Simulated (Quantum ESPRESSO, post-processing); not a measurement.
# 1T-SnI2, 1 layer, stepped through biaxial strain, part 7 of 7

Wanted: a table for 1T-SnI2, 1 layer against biaxial strain, and what can be fitted to it.

Quantum ESPRESSO 7.5; plane-wave DFT, PBE, GBRV ultrasoft pseudopotentials.

So far. Step 7 (Relaxing the ions, -3 %): The relaxation lowers the energy by 7 meV an atom. Step 9 (Relaxation with pw.x, 3 %): The relaxation lowers the energy by 6 meV an atom.

## Step 11: Relaxing the ions, 4 %

m8.relax.in reads:

```
&control
  prefix = 'm8.relax'
  outdir = './out'
  pseudo_dir = './pseudo'
  nstep = 40
  forc_conv_thr = 0.0003
  calculation = 'relax'
  tstress = .true.
/
&system
  ibrav = 0
  nat = 3
  ntyp = 2
  ecutwfc = 50
  ecutrho = 250
  occupations = 'smearing'
  smearing = 'fd'
  degauss = 0.002
/
&electrons
  conv_thr = 1e-09
  mixing_beta = 0.4
  electron_maxstep = 120
  mixing_mode = 'plain'
/
&ions
/
ATOMIC_SPECIES
  I   126.9045  i_pbe_v1.uspp.F.UPF
  Sn  118.7100  sn_pbe_v1.4.uspp.F.UPF
CELL_PARAMETERS angstrom
  4.68743211352000 0.00000000000000 0.00000000000000
  -2.34371605728000 4.05943528848000 0.00000000000000
  0.00000000000000 0.00000000000000 16.78885438200000
ATOMIC_POSITIONS crystal
  I   0.666666666700 0.333333333300 0.387904190000
  Sn  0.000000000000 0.000000000000 0.500000000000
  I   0.333333333300 0.666666666700 0.612095810000
K_POINTS automatic
  6 6 1 0 0 0
```

Run with:

```
$ OMP_NUM_THREADS=1 mpirun -n 4 pw.x -nk 2 -in m8.relax.in > m8.relax.out
```

Log:

```text
[banner, memory and clock lines left out]
Program PWSCF v.7.5 starts
[...]
Message from routine setup:
[...]
number of electrons       =        28.00
     number of Kohn-Sham states=           18
     kinetic-energy cutoff     =      50.0000  Ry
     charge density cutoff     =     250.0000  Ry
[...]
number of k points=     7  Fermi-Dirac smearing, width (Ry)=  0.0020
[...]
Dense  grid:   144087 G-vectors     FFT dimensions: (  45,  45, 160)
[...]
negative rho (up, down):  1.861E-04 0.000E+00
     Starting wfcs are   17 randomized atomic wfcs +    1 random wfcs
[...]
negative rho (up, down):  1.816E-04 0.000E+00
[...]
estimated scf accuracy    <       0.28919673 Ry
[...]
negative rho (up, down):  1.928E-04 0.000E+00
[...]
estimated scf accuracy    <       0.03572034 Ry
[...]
negative rho (up, down):  2.012E-04 0.000E+00
[...]
estimated scf accuracy    <       0.00383435 Ry
[...]
negative rho (up, down):  2.088E-04 0.000E+00
[...]
estimated scf accuracy    <       0.00098687 Ry
[...]
negative rho (up, down):  2.136E-04 0.000E+00
[...]
estimated scf accuracy    <       0.00019946 Ry
[...]
negative rho (up, down):  2.158E-04 0.000E+00
[...]
estimated scf accuracy    <       0.00029682 Ry
[...]
negative rho (up, down):  2.168E-04 0.000E+00
[...]
estimated scf accuracy    <       0.00006425 Ry
[...]
negative rho (up, down):  2.177E-04 0.000E+00
[...]
estimated scf accuracy    <       0.00000419 Ry
[...]
negative rho (up, down):  2.182E-04 0.000E+00
[...]
estimated scf accuracy    <       0.00000043 Ry
[...]
negative rho (up, down):  2.187E-04 0.000E+00
[...]
estimated scf accuracy    <       0.00000010 Ry
[...]
negative rho (up, down):  2.189E-04 0.000E+00
[...]
estimated scf accuracy    <          9.0E-09 Ry
[...]
negative rho (up, down):  2.190E-04 0.000E+00
[...]
estimated scf accuracy    <          2.3E-09 Ry
[...]
negative rho (up, down):  2.191E-04 0.000E+00
[...]
estimated scf accuracy    <          3.2E-09 Ry
[...]
negative rho (up, down):  2.192E-04 0.000E+00
[...]
the Fermi energy is    -1.4526 ev
!    total energy              =    -290.66073850 Ry
     estimated scf accuracy    <          6.8E-10 Ry
     smearing contrib. (-TS)   =       0.00000000 Ry
     internal energy E=F+TS    =    -290.66073850 Ry
[...]
one-electron contribution =    -461.77019923 Ry
     hartree contribution      =     238.25020424 Ry
     xc contribution           =    -139.61204111 Ry
     ewald contribution        =      72.47129760 Ry
     convergence has been achieved in  14 iterations
     negative rho (up, down):  2.192E-04 0.000E+00
[...]
Total force =     0.015864     Total SCF correction =     0.000041
[...]
negative rho (up, down):  2.192E-04 0.000E+00
[...]
negative rho (up, down):  2.214E-04 0.000E+00
[...]
negative rho (up, down):  2.209E-04 0.000E+00
[...]
estimated scf accuracy    <       0.00000452 Ry
[...]
negative rho (up, down):  2.205E-04 0.000E+00
[...]
estimated scf accuracy    <       0.00000095 Ry
[...]
negative rho (up, down):  2.203E-04 0.000E+00
[...]
estimated scf accuracy    <       0.00000010 Ry
[...]
negative rho (up, down):  2.202E-04 0.000E+00
[...]
estimated scf accuracy    <          6.0E-09 Ry
[...]
negative rho (up, down):  2.202E-04 0.000E+00
[...]
estimated scf accuracy    <          1.2E-09 Ry
[...]
negative rho (up, down):  2.201E-04 0.000E+00
[...]
the Fermi energy is    -1.4574 ev
!    total energy              =    -290.66098296 Ry
     estimated scf accuracy    <          6.6E-11 Ry
     smearing contrib. (-TS)   =       0.00000000 Ry
     internal energy E=F+TS    =    -290.66098296 Ry
[...]
one-electron contribution =    -462.51345393 Ry
     hartree contribution      =     238.62493690 Ry
     xc contribution           =    -139.61481374 Ry
     ewald contribution        =      72.84234781 Ry
     convergence has been achieved in   6 iterations
     negative rho (up, down):  2.201E-04 0.000E+00
[...]
Total force =     0.014946     Total SCF correction =     0.000016
[...]
negative rho (up, down):  2.201E-04 0.000E+00
[...]
WARNING: bfgs curvature condition failed, Theta= 0.849
[...]
negative rho (up, down):  2.224E-04 0.000E+00
[...]
negative rho (up, down):  2.218E-04 0.000E+00
[...]
estimated scf accuracy    <       0.00000539 Ry
[...]
negative rho (up, down):  2.215E-04 0.000E+00
[...]
estimated scf accuracy    <       0.00000112 Ry
[...]
negative rho (up, down):  2.213E-04 0.000E+00
[...]
estimated scf accuracy    <       0.00000012 Ry
[...]
negative rho (up, down):  2.212E-04 0.000E+00
[...]
estimated scf accuracy    <          7.7E-09 Ry
[...]
negative rho (up, down):  2.211E-04 0.000E+00
[...]
estimated scf accuracy    <          1.5E-09 Ry
[...]
negative rho (up, down):  2.211E-04 0.000E+00
[...]
estimated scf accuracy    <          6.5E-11 Ry
[...]
negative rho (up, down):  2.211E-04 0.000E+00
[...]
the Fermi energy is    -1.4626 ev
!    total energy              =    -290.66123505 Ry
     estimated scf accuracy    <          1.2E-11 Ry
     smearing contrib. (-TS)   =       0.00000000 Ry
     internal energy E=F+TS    =    -290.66123505 Ry
[...]
one-electron contribution =    -463.33134691 Ry
     hartree contribution      =     239.03739555 Ry
     xc contribution           =    -139.61790146 Ry
     ewald contribution        =      73.25061778 Ry
     convergence has been achieved in   7 iterations
     negative rho (up, down):  2.211E-04 0.000E+00
[...]
Total force =     0.013941     Total SCF correction =     0.000008
[...]
negative rho (up, down):  2.211E-04 0.000E+00
[...]
negative rho (up, down):  2.248E-04 0.000E+00
[...]
negative rho (up, down):  2.237E-04 0.000E+00
[...]
estimated scf accuracy    <       0.00001177 Ry
[...]
negative rho (up, down):  2.231E-04 0.000E+00
[...]
estimated scf accuracy    <       0.00000241 Ry
[...]
negative rho (up, down):  2.228E-04 0.000E+00
[...]
estimated scf accuracy    <       0.00000026 Ry
[...]
negative rho (up, down):  2.226E-04 0.000E+00
[...]
estimated scf accuracy    <       0.00000002 Ry
[...]
negative rho (up, down):  2.225E-04 0.000E+00
[...]
estimated scf accuracy    <          3.3E-09 Ry
[...]
negative rho (up, down):  2.225E-04 0.000E+00
[...]
estimated scf accuracy    <          1.5E-10 Ry
[...]
negative rho (up, down):  2.224E-04 0.000E+00
[...]
estimated scf accuracy    <          3.1E-11 Ry
[...]
negative rho (up, down):  2.224E-04 0.000E+00
[...]
estimated scf accuracy    <          7.5E-11 Ry
[...]
negative rho (up, down):  2.224E-04 0.000E+00
[...]
the Fermi energy is    -1.4706 ev
!    total energy              =    -290.66158006 Ry
     estimated scf accuracy    <          1.3E-12 Ry
     smearing contrib. (-TS)   =       0.00000000 Ry
     internal energy E=F+TS    =    -290.66158006 Ry
[...]
one-electron contribution =    -464.55821626 Ry
     hartree contribution      =     239.65595209 Ry
     xc contribution           =    -139.62255329 Ry
     ewald contribution        =      73.86323740 Ry
     convergence has been achieved in   9 iterations
     negative rho (up, down):  2.224E-04 0.000E+00
[...]
Total force =     0.012422     Total SCF correction =     0.000003
[...]
negative rho (up, down):  2.224E-04 0.000E+00
[...]
negative rho (up, down):  2.292E-04 0.000E+00
[...]
negative rho (up, down):  2.270E-04 0.000E+00
[...]
estimated scf accuracy    <       0.00002552 Ry
[...]
negative rho (up, down):  2.258E-04 0.000E+00
[...]
estimated scf accuracy    <       0.00000483 Ry
[...]
negative rho (up, down):  2.252E-04 0.000E+00
[...]
estimated scf accuracy    <       0.00000057 Ry
[...]
negative rho (up, down):  2.249E-04 0.000E+00
[...]
estimated scf accuracy    <       0.00000004 Ry
[...]
negative rho (up, down):  2.248E-04 0.000E+00
[...]
estimated scf accuracy    <          8.0E-09 Ry
[...]
negative rho (up, down):  2.247E-04 0.000E+00
[...]
estimated scf accuracy    <          3.8E-10 Ry
[...]
negative rho (up, down):  2.247E-04 0.000E+00
[...]
estimated scf accuracy    <          2.2E-10 Ry
[...]
negative rho (up, down):  2.246E-04 0.000E+00
[...]
the Fermi energy is    -1.4829 ev
!    total energy              =    -290.66202248 Ry
     estimated scf accuracy    <          9.5E-12 Ry
     smearing contrib. (-TS)   =      -0.00000000 Ry
     internal energy E=F+TS    =    -290.66202248 Ry
[...]
one-electron contribution =    -466.39914190 Ry
     hartree contribution      =     240.58408803 Ry
     xc contribution           =    -139.62958446 Ry
     ewald contribution        =      74.78261586 Ry
     convergence has been achieved in   8 iterations
     negative rho (up, down):  2.246E-04 0.000E+00
[...]
Total force =     0.010104     Total SCF correction =     0.000004
[...]
negative rho (up, down):  2.246E-04 0.000E+00
[...]
negative rho (up, down):  2.377E-04 0.000E+00
[...]
negative rho (up, down):  2.331E-04 0.000E+00
[...]
estimated scf accuracy    <       0.00005024 Ry
[...]
negative rho (up, down):  2.308E-04 0.000E+00
[...]
estimated scf accuracy    <       0.00000711 Ry
[...]
negative rho (up, down):  2.296E-04 0.000E+00
[...]
estimated scf accuracy    <       0.00000121 Ry
[...]
negative rho (up, down):  2.290E-04 0.000E+00
[...]
estimated scf accuracy    <       0.00000006 Ry
[...]
negative rho (up, down):  2.287E-04 0.000E+00
[...]
estimated scf accuracy    <       0.00000001 Ry
[...]
negative rho (up, down):  2.285E-04 0.000E+00
[...]
estimated scf accuracy    <          5.3E-10 Ry
[...]
negative rho (up, down):  2.284E-04 0.000E+00
[...]
estimated scf accuracy    <          6.3E-11 Ry
[...]
negative rho (up, down):  2.282E-04 0.000E+00
[...]
the Fermi energy is    -1.5014 ev
!    total energy              =    -290.66251326 Ry
     estimated scf accuracy    <          2.6E-11 Ry
     smearing contrib. (-TS)   =      -0.00000000 Ry
     internal energy E=F+TS    =    -290.66251326 Ry
[...]
one-electron contribution =    -469.16135188 Ry
     hartree contribution      =     241.97650940 Ry
     xc contribution           =    -139.64024811 Ry
     ewald contribution        =      76.16257733 Ry
     convergence has been achieved in   8 iterations
     negative rho (up, down):  2.282E-04 0.000E+00
[...]
Total force =     0.006533     Total SCF correction =     0.000000
[...]
negative rho (up, down):  2.282E-04 0.000E+00
[...]
negative rho (up, down):  2.491E-04 0.000E+00
[...]
negative rho (up, down):  2.413E-04 0.000E+00
[...]
estimated scf accuracy    <       0.00011094 Ry
[...]
negative rho (up, down):  2.374E-04 0.000E+00
[...]
estimated scf accuracy    <       0.00001698 Ry
[...]
negative rho (up, down):  2.355E-04 0.000E+00
[...]
estimated scf accuracy    <       0.00000268 Ry
[...]
negative rho (up, down):  2.345E-04 0.000E+00
[...]
estimated scf accuracy    <       0.00000015 Ry
[...]
negative rho (up, down):  2.340E-04 0.000E+00
[...]
estimated scf accuracy    <       0.00000002 Ry
[...]
negative rho (up, down):  2.338E-04 0.000E+00
[...]
estimated scf accuracy    <          6.2E-10 Ry
[...]
negative rho (up, down):  2.336E-04 0.000E+00
[...]
estimated scf accuracy    <          2.5E-10 Ry
[...]
negative rho (up, down):  2.336E-04 0.000E+00
[...]
estimated scf accuracy    <          6.0E-11 Ry
[...]
negative rho (up, down):  2.334E-04 0.000E+00
[...]
the Fermi energy is    -1.5295 ev
!    total energy              =    -290.66284519 Ry
     estimated scf accuracy    <          3.8E-12 Ry
     smearing contrib. (-TS)   =      -0.00000000 Ry
     internal energy E=F+TS    =    -290.66284519 Ry
[...]
one-electron contribution =    -473.30582284 Ry
     hartree contribution      =     244.06536125 Ry
     xc contribution           =    -139.65651097 Ry
     ewald contribution        =      78.23412736 Ry
     convergence has been achieved in   9 iterations
     negative rho (up, down):  2.334E-04 0.000E+00
[...]
Total force =     0.000953     Total SCF correction =     0.000004
[...]
negative rho (up, down):  2.334E-04 0.000E+00
[...]
negative rho (up, down):  2.347E-04 0.000E+00
[...]
negative rho (up, down):  2.344E-04 0.000E+00
[...]
estimated scf accuracy    <       0.00000318 Ry
[...]
negative rho (up, down):  2.343E-04 0.000E+00
[...]
estimated scf accuracy    <       0.00000051 Ry
[...]
negative rho (up, down):  2.342E-04 0.000E+00
[...]
estimated scf accuracy    <       0.00000008 Ry
[...]
negative rho (up, down):  2.341E-04 0.000E+00
[...]
estimated scf accuracy    <          5.0E-09 Ry
[...]
negative rho (up, down):  2.341E-04 0.000E+00
[...]
estimated scf accuracy    <          1.1E-09 Ry
[...]
negative rho (up, down):  2.341E-04 0.000E+00
[...]
estimated scf accuracy    <          4.5E-11 Ry
[...]
negative rho (up, down):  2.341E-04 0.000E+00
[...]
the Fermi energy is    -1.5343 ev
!    total energy              =    -290.66285233 Ry
     estimated scf accuracy    <          1.3E-11 Ry
     smearing contrib. (-TS)   =      -0.00000000 Ry
     internal energy E=F+TS    =    -290.66285233 Ry
[...]
one-electron contribution =    -474.01361420 Ry
     hartree contribution      =     244.42210389 Ry
     xc contribution           =    -139.65932150 Ry
     ewald contribution        =      78.58797948 Ry
     convergence has been achieved in   7 iterations
     negative rho (up, down):  2.341E-04 0.000E+00
[...]
Total force =     0.000006     Total SCF correction =     0.000009
[...]
negative rho (up, down):  2.341E-04 0.000E+00
[...]
```

Run time: 2.1 min. Hardware: 4 MPI ranks of Arm Neoverse V1, shared host; peak memory 0.78 GiB; 8.2 min of CPU time.

Step by step:

```
step  energy less that of the first step (eV)  largest force (eV/Å)
   1                                   0.0000                0.2884
   2                                  -0.0033                0.2717
   3                                  -0.0068                0.2535
   4                                  -0.0114                0.2258
   5                                  -0.0175                0.1837
   6                                  -0.0241                0.1188
   7                                  -0.0287                0.0173
   8                                  -0.0288                0.0001
```

The atoms that moved most (Å):

```
atom     dx     dy      dz  length
  I3  0.000  0.000  -0.098   0.098
  I1  0.000  0.000   0.098   0.098
```

The relaxed structure:

```cif
data_structure
_symmetry_space_group_name_H-M 'P 1'
_symmetry_Int_Tables_number 1
_cell_length_a 4.6874
_cell_length_b 4.6874
_cell_length_c 16.7889
_cell_angle_alpha 90.000
_cell_angle_beta 90.000
_cell_angle_gamma 120.000
_cell_volume 319.46
loop_
_atom_site_label
_atom_site_type_symbol
_atom_site_fract_x
_atom_site_fract_y
_atom_site_fract_z
_atom_site_occupancy
I1 I 0.66667 0.33333 0.39372 1
Sn2 Sn 0.00000 0.00000 0.50000 1
I3 I 0.33333 0.66667 0.60628 1
```

The relaxation lowers the energy by 10 meV an atom.

Numbers from this step:

```
free energy  : -3954.6696 eV
Fermi energy : -1.534 eV
```

## Step 12: Self-consistent run, 4 %

m8.scf.in reads:

```
&control
  prefix = 'm8.scf'
  outdir = './out'
  pseudo_dir = './pseudo'
  calculation = 'scf'
  tprnfor = .true.
/
&system
  ibrav = 0
  nat = 3
  ntyp = 2
  ecutwfc = 40
  ecutrho = 200
  occupations = 'smearing'
  smearing = 'fd'
  degauss = 0.002
  nbnd = 18
/
&electrons
  conv_thr = 1e-09
  mixing_beta = 0.4
  electron_maxstep = 120
  mixing_mode = 'plain'
/
ATOMIC_SPECIES
  I   126.9045  i_pbe_v1.uspp.F.UPF
  Sn  118.7100  sn_pbe_v1.4.uspp.F.UPF
CELL_PARAMETERS angstrom
  4.68743211352000 0.00000000000000 0.00000000000000
  -2.34371605728000 4.05943528848000 0.00000000000000
  0.00000000000000 0.00000000000000 16.78885438200000
ATOMIC_POSITIONS crystal
  I   0.666666666700 0.333333333300 0.393722907300
  Sn  0.000000000000 0.000000000000 0.500000000000
  I   0.333333333300 0.666666666700 0.606277092700
K_POINTS automatic
  6 6 1 0 0 0
```

Run with:

```
$ OMP_NUM_THREADS=1 mpirun -n 4 pw.x -nk 2 -in m8.scf.in > m8.scf.out
```

Log:

```text
[banner, memory and clock lines left out]
Program PWSCF v.7.5 starts
[...]
Message from routine setup:
[...]
number of electrons       =        28.00
     number of Kohn-Sham states=           18
     kinetic-energy cutoff     =      40.0000  Ry
     charge density cutoff     =     200.0000  Ry
[...]
number of k points=     7  Fermi-Dirac smearing, width (Ry)=  0.0020
[...]
Dense  grid:   102887 G-vectors     FFT dimensions: (  40,  40, 144)
[...]
negative rho (up, down):  1.723E-04 0.000E+00
     Starting wfcs are   17 randomized atomic wfcs +    1 random wfcs
[...]
negative rho (up, down):  9.643E-05 0.000E+00
[...]
estimated scf accuracy    <       0.28456788 Ry
[...]
negative rho (up, down):  6.930E-05 0.000E+00
[...]
estimated scf accuracy    <       0.03327029 Ry
[...]
negative rho (up, down):  5.844E-05 0.000E+00
[...]
estimated scf accuracy    <       0.00292433 Ry
[...]
negative rho (up, down):  6.057E-05 0.000E+00
[...]
estimated scf accuracy    <       0.00085667 Ry
[...]
negative rho (up, down):  6.130E-05 0.000E+00
[...]
estimated scf accuracy    <       0.00013431 Ry
[...]
negative rho (up, down):  6.016E-05 0.000E+00
[...]
estimated scf accuracy    <       0.00011665 Ry
[...]
negative rho (up, down):  6.021E-05 0.000E+00
[...]
estimated scf accuracy    <       0.00006183 Ry
[...]
negative rho (up, down):  6.059E-05 0.000E+00
[...]
estimated scf accuracy    <       0.00001109 Ry
[...]
negative rho (up, down):  6.087E-05 0.000E+00
[...]
estimated scf accuracy    <       0.00000007 Ry
[...]
negative rho (up, down):  6.111E-05 0.000E+00
[...]
estimated scf accuracy    <       0.00000016 Ry
[...]
negative rho (up, down):  6.125E-05 0.000E+00
[...]
estimated scf accuracy    <          6.7E-09 Ry
[...]
negative rho (up, down):  6.133E-05 0.000E+00
[...]
estimated scf accuracy    <          3.0E-09 Ry
[...]
negative rho (up, down):  6.137E-05 0.000E+00
[...]
estimated scf accuracy    <          1.3E-09 Ry
[...]
negative rho (up, down):  6.145E-05 0.000E+00
[...]
the Fermi energy is    -1.5319 ev
!    total energy              =    -290.65654327 Ry
     estimated scf accuracy    <          6.2E-10 Ry
     smearing contrib. (-TS)   =      -0.00000000 Ry
     internal energy E=F+TS    =    -290.65654327 Ry
[...]
one-electron contribution =    -474.00861240 Ry
     hartree contribution      =     244.42445806 Ry
     xc contribution           =    -139.66036840 Ry
     ewald contribution        =      78.58797946 Ry
     convergence has been achieved in  14 iterations
     negative rho (up, down):  6.145E-05 0.000E+00
[...]
Total force =     0.000057     Total SCF correction =     0.000009
[...]
```

Run time: 16 s. Hardware: 4 MPI ranks; peak memory 0.6 GiB; 64 s of CPU time.

Read from the output:

* free energy: -3954.5837 eV
* Fermi energy: -1.532 eV
* valence top, on the run's zero: -2.369 eV
* conduction bottom, on the run's zero: -0.4139 eV
* gap by band count: 1.955 eV

## Step 13: The series side by side

The series in one table, energies over the lowest:

```
biaxial strain  energy (eV)  gap along the path (eV)  upper vacuum level over the valence top of the mesh (eV)  lower vacuum level over that top (eV)
          -4 %       0.0745                    2.256                                                         -                                  5.691
          -3 %       0.0492                    2.205                                                         -                                  5.753
          -2 %       0.0295                     2.16                                                         -                                  5.816
          -1 %       0.0146                    2.121                                                         -                                  5.881
           0 %       0.0051                    2.086                                                         -                                  5.945
           1 %       0.0005                    2.056                                                         -                                   6.01
           2 %       0.0000                    2.027                                                         -                                  6.058
           3 %       0.0040                    1.998                                                         -                                  6.103
           4 %       0.0118                    1.955                                                     6.127                                  6.127
```

## Step 14: By hand

A parabola through the energies within ±2 % has E = 24.00 eV × ε² -0.730 eV × ε; for the curvature, over A = 17.593 Å² this is 24.00 × 1/17.593 × 16.02 = 22 N/m.

## Step 15: Outcome

```yaml
c11_c12: 22 N/m
gap_along_the_path_at_minus_4_and_at_4: 2.26, 1.96 eV
lower_vacuum_level_over_that_top_at_minus_4_and_at_4: 5.69, 6.13 eV
```

**Reading.** The series holds 9 members; C11 + C12: 22 N/m (PBE, GBRV ultrasoft). The energy is lowest near 2 %, far from the reference cell, so the stiffness about zero is no equilibrium value. From -4 % to 4 % the gap along the path falls from 2.26 to 1.96 eV. From -4 % to 4 % the lower vacuum level over that top rises from 5.69 to 6.13 eV. Semilocal gaps are too small; the 1×1 cell can't ripple over many cells under compression as a free sheet would. No spin-orbit coupling.

[Logs are printed without paths, hosts, clocks, repeated set-up lines and the standing remarks that a program may print on its own settings, such as how far it seeks lower states.]

[Hosts, paths, dates, database ids (printed as entryN), source tags and the programs' standing remarks are cut or masked in the printed files.]

[Maps of the electrostatic potential energy from the unnamed code leave out the sawtooth potential of an applied field or a dipole correction, so their vacuum need not be flat; planar profiles and work functions include it.]
